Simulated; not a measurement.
**Scatterers in a linear Tc chain**

Aim: how strongly do single defects scatter electrons in this chain?

Calculated with an electronic-structure code; DFT PBE, plane waves, PAW; relaxation of a chain's period, in the first sound run; inputs show where later runs differ.

Report form: the programs' logs are mostly left out.

**1. The structure**

The cell holds 1 atom: 1 Tc. Cell: a = 7.500 Å, b = 7.500 Å, c = 2.734 Å, α = 90.0°, β = 90.0°, γ = 90.0°. Vacuum lies along a and b. The structure's axis is c.

**2. Relaxing the period**

Band widths follow the bond lengths, so the chain is relaxed first. The atoms and the third cell vector are free; the box across stays fixed as vacuum. Moments are seeded so that a magnetic state can form if it lies lower. A Fermi-Dirac smearing is set since the result may be a metal. The pressure printed is a third of the stress's trace over the whole box, vacuum included; only the stress along the axis is relaxed.

input.yaml reads:

```yaml
crystal:
  lattice:
    - [7.5, 0.0, 0.0]
    - [0.0, 7.5, 0.0]
    - [0.0, 0.0, 2.7342]
  atoms:
    - { symbol: Tc, position: [0.5, 0.5, 0.0], spin: 2.0 }
magnetization:
  spin_polarized: true
kpoints:
  mp_grid: { grid: [1, 1, 30] }
scf:
  occupations: { method: fermi_dirac, width: 0.05 }
hamiltonian:
  xc: pbe
relax:
  cell: { fix: [a, b, alpha, beta, gamma] }
  max_steps: 60
```

On the command line:

```bash
$ dft run input.yaml --threads 4 --pin off --max-ram 8192MiB --backend cpu --events-out ev --progress --plain --runs-dir out
```

It took 16 s on 4 threads of Arm Neoverse V1, shared host; peak memory 0.45 GiB; 59 s of CPU time.

Step by step:

```
step  energy less that of the first step (eV)  largest force component (eV/Å)  pressure (GPa)  volume (Å³)
   1                                   0.0000                          0.0000           -1.38       153.80
   2                                  -0.1871                          0.0000           -1.55       146.30
   3                                  -0.4016                          0.0000           -1.65       138.80
   4                                  -0.5889                          0.0000           -1.09       131.31
   5                                  -0.7759                          0.0000           -0.80       123.81
   6                                  -0.6607                          0.0000            2.43       116.45
   7                                  -0.7866                          0.0000           -0.29       122.35
   8                                  -0.7870                          0.0000           -0.15       121.98
  9*                                  -0.7866                          0.0000           -0.15       121.98
```

Relaxation steps marked * repeat the geometry before them on a plane-wave basis chosen anew for their cell, so energy and pressure can jump there. Relaxation step 6 was tried and not accepted.

```
cell as run  before  after   change
      c (Å)   2.734  2.169  -20.7 %
```

The relaxed structure:

```xyz
1
Lattice="7.5000 0.0000 0.0000 0.0000 7.5000 0.0000 0.0000 0.0000 2.1686" Properties=species:S:1:pos:R:3
Tc    3.7500    3.7500    0.0000
```

This step gave:

```
energy at zero smearing    : -5393.7620 eV
cell length along the wire : 2.169 Å
```

The cell's length comes to 2.169 Å with no moment. That is -21 % against the start, more than a small adjustment.

The cell shrank by 20.7 % in its periodic edges.

**3. The wire at its relaxed period**

This step: DFT PBE, plane waves, PAW; channels and complex bands of a perfect chain.

At the relaxed period the Bloch states of the perfect chain are found at each energy: those that move forward count the open channels, and those that decay describe how a disturbance dies away inside the wire itself. An energy step of 0.035 eV is under the 0.039 eV that the program asks for its thermal average at 300 K.

input.yaml reads:

```yaml
crystal:
  lattice:
    - [7.5, 0.0, 0.0]
    - [0.0, 7.5, 0.0]
    - [0.0, 0.0, 2.1685796436]
  atoms:
    - { symbol: Tc, position: [0.5, 0.5, 0.0] }
kpoints:
  mp_grid: { grid: [1, 1, 37] }
scf:
  occupations: { method: fermi_dirac, width: 0.05 }
hamiltonian:
  xc: pbe
output:
  transmission:
    e_range: [-2, 2]
    de: 0.035
    kmesh: [1, 1]
    reduced_basis: true
    leads: [[0, 0]]
```

Run time: 11 s. Hardware: 4 threads; peak memory 0.46 GiB; 38 s of CPU time.

This step gave:

* energy at zero smearing: -5393.7593 eV
* channels at the energy nearest the Fermi level, one spin: 6
* conductance of the lead as this run defines it: 6.000 G₀
* band gap: 0 eV

The open channels of the lead, one spin by energy, zero at the Fermi level:

```
energy (eV)  open channels of the lead, one spin
     -2.000                                    3
     -1.895                                    3
     -1.790                                    3
     -1.685                                    3
     -1.615                                    3
     -1.510                                    3
     -1.405                                    4
     -1.300                                    6
     -1.195                                    6
     -1.090                                    6
     -0.985                                    6
     -0.915                                    6
     -0.810                                    6
     -0.705                                    6
     -0.600                                    6
     -0.495                                    6
     -0.390                                    6
     -0.285                                    6
     -0.215                                    6
     -0.110                                    6
     -0.005                                    6
      0.100                                    6
      0.205                                    6
      0.310                                    6
      0.415                                    6
      0.485                                    6
      0.590                                    6
      0.695                                    6
      0.800                                    6
      0.905                                    4
      1.010                                    4
      1.115                                    4
      1.185                                    4
      1.290                                    4
      1.395                                    4
      1.500                                    4
      1.605                                    4
      1.710                                    4
      1.815                                    4
      1.885                                    4
```

The slowest values at each energy, most degenerate partners merged, listed up to 1.5 1/Å. Im kz of the slowest decaying states against energy, zero at the Fermi level:

```
energy (eV)  decay 1 (Å⁻¹)  decay 2 (Å⁻¹)  decay 3 (Å⁻¹)  decay 4 (Å⁻¹)
     -2.000          0.384          0.536          0.542           1.24
     -1.790          0.297          0.441          0.449           1.21
     -1.615          0.199          0.340          0.350           1.20
     -1.405          0.134          0.156           1.17           1.26
     -1.195           1.15           1.24           1.37              -
     -0.985           1.12           1.21           1.35              -
     -0.810           1.10           1.19           1.33           1.50
     -0.600           1.08           1.17           1.31           1.48
     -0.390           1.05           1.15           1.29           1.46
     -0.215           1.03           1.13           1.27           1.45
     -0.005          0.999           1.10           1.25           1.43
      0.205          0.971           1.07           1.22           1.41
      0.415          0.941           1.05           1.20           1.39
      0.590          0.916           1.03           1.18           1.37
      0.800          0.884          0.998           1.16           1.35
      1.010          0.250          0.250          0.852          0.969
      1.185          0.333          0.333          0.823          0.945
      1.395          0.405          0.405          0.788          0.915
      1.605          0.461          0.462          0.751          0.884
      1.815          0.508          0.508          0.712          0.851
```

By hand: the program gives 8.2646 × 10^14 S/m² over the cell's cross-section of 56.25 Å² = 5.625 × 10^-19 m², so one cell conducts 4.649 × 10^-4 S. Divided by G0 = 2e²/h = 7.748 × 10^-5 S this is 6.00 G0, a resistance of 2.15 kΩ.

At the computed energy nearest the Fermi level there are 6 channels a spin, and the thermal average gives 6.00 G₀.

**4. Relaxing the junction**

This step: DFT PBE, plane waves, PAW; relaxation of a junction in a chain, ends held.

System of this step: linear Tc chain, Li placed at the side, top site. The cell holds 13 atoms: 12 Tc and 1 Li. Cell: a = 7.500 Å, b = 7.500 Å, c = 26.023 Å, α = 90.0°, β = 90.0°, γ = 90.0°. Regions: held atoms, 7 atoms (7 Tc); free atoms, 6 atoms (5 Tc and 1 Li). Vacuum lies along a and b. The structure's axis is c.

6 atoms at the defect are free to relax, while 7 stay where the perfect chain has them, so that the ends still repeat as a lead.

input.yaml reads:

```yaml
crystal:
  lattice:
    - [7.5, 0.0, 0.0]
    - [0.0, 7.5, 0.0]
    - [0.0, 0.0, 26.0229557235]
  atoms:
    - { symbol: Tc, position: [0.5, 0.5, 0.0] }
    - { symbol: Tc, position: [0.5, 0.5, 0.083333333] }
    - { symbol: Tc, position: [0.5, 0.5, 0.166666667] }
    - { symbol: Tc, position: [0.5, 0.5, 0.25] }
    - { symbol: Tc, position: [0.5, 0.5, 0.333333333] }
    - { symbol: Tc, position: [0.5, 0.5, 0.416666667] }
    - { symbol: Tc, position: [0.5, 0.5, 0.5] }
    - { symbol: Tc, position: [0.5, 0.5, 0.583333333] }
    - { symbol: Tc, position: [0.5, 0.5, 0.666666667] }
    - { symbol: Tc, position: [0.5, 0.5, 0.75] }
    - { symbol: Tc, position: [0.5, 0.5, 0.833333333] }
    - { symbol: Tc, position: [0.5, 0.5, 0.916666667] }
    - { symbol: Li, position: [0.5, 0.855666667, 0.5] }
kpoints:
  mp_grid: { grid: [1, 1, 3] }
scf:
  occupations: { method: fermi_dirac, width: 0.05 }
hamiltonian:
  xc: pbe
relax:
  constraints: [{ sites: [0, 1, 2, 3, 9, 10, 11] }]
  f_tol: 0.03
  max_steps: 40
```

Elapsed: 2.1 min, on 4 threads; peak memory 2.1 GiB.

Step by step:

```
step  energy less that of the first step (eV)  largest force component (eV/Å)
   1                                   0.0000                          0.4083
   2                                  -0.1096                          0.5074
   3                                  -0.2635                          0.5985
   4                                  -0.4353                          0.5137
   5                                  -0.6592                          0.5749
   6                                  -0.8138                          0.2867
   7                                  -0.8622                          0.6653
   8                                  -1.0314                          0.7030
   9                                  -0.8566                          0.9535
  10                                  -1.1060                          0.2246
  11                                  -1.1099                          0.1625
  12                                  -1.1136                          0.0382
  13                                  -1.1144                          0.0279
```

Relaxation step 9 was tried and not accepted.

Forces are held to the 4 operations that the run works with; a distortion that breaks them can't arise in this run.

The atoms that moved most (Å):

```
atom     dx      dy      dz  length
 Tc5  0.000   0.939   0.217   0.964
 Tc9  0.000   0.939  -0.217   0.964
Li13  0.000  -0.680   0.000   0.680
 Tc7  0.000  -0.557   0.000   0.557
 Tc6  0.000   0.022  -0.108   0.110
 Tc8  0.000   0.022   0.108   0.110
```

Final coordinates:

```cif
data_structure
_symmetry_space_group_name_H-M 'P 1'
_symmetry_Int_Tables_number 1
_cell_length_a 7.5000
_cell_length_b 7.5000
_cell_length_c 26.0230
_cell_angle_alpha 90.000
_cell_angle_beta 90.000
_cell_angle_gamma 90.000
_cell_volume 1463.79
loop_
_atom_site_label
_atom_site_type_symbol
_atom_site_fract_x
_atom_site_fract_y
_atom_site_fract_z
_atom_site_occupancy
Tc1 Tc 0.50000 0.50000 0.00000 1
Tc2 Tc 0.50000 0.50000 0.08333 1
Tc3 Tc 0.50000 0.50000 0.16667 1
Tc4 Tc 0.50000 0.50000 0.25000 1
Tc5 Tc 0.50000 0.62526 0.34168 1
Tc6 Tc 0.50000 0.50291 0.41250 1
Tc7 Tc 0.50000 0.42570 0.50000 1
Tc8 Tc 0.50000 0.50291 0.58750 1
Tc9 Tc 0.50000 0.62526 0.65832 1
Tc10 Tc 0.50000 0.50000 0.75000 1
Tc11 Tc 0.50000 0.50000 0.83333 1
Tc12 Tc 0.50000 0.50000 0.91667 1
Li13 Li 0.50000 0.76501 0.50000 1
```

Numbers from this step:

```yaml
energy_at_zero_smearing: -64931.5491 eV
```

The largest force component on a free atom ends at 0.028 eV/Å, under the limit of 0.03. Li ends nearest to Tc at 2.54 Å, Tc at 3.01 Å and Tc at 3.01 Å. 3 atoms of the wire itself, hydrogen apart, moved by over 0.45 Å, up to 0.96 Å.

[end of part 1 of 3]

[Logs are printed without paths, hosts, clocks, repeated set-up lines and the standing remarks that a program may print on its own settings, such as how far it seeks lower states.]

[Hosts, paths, dates, database ids (printed as entryN), source tags and the programs' standing remarks are cut or masked in the printed files.]
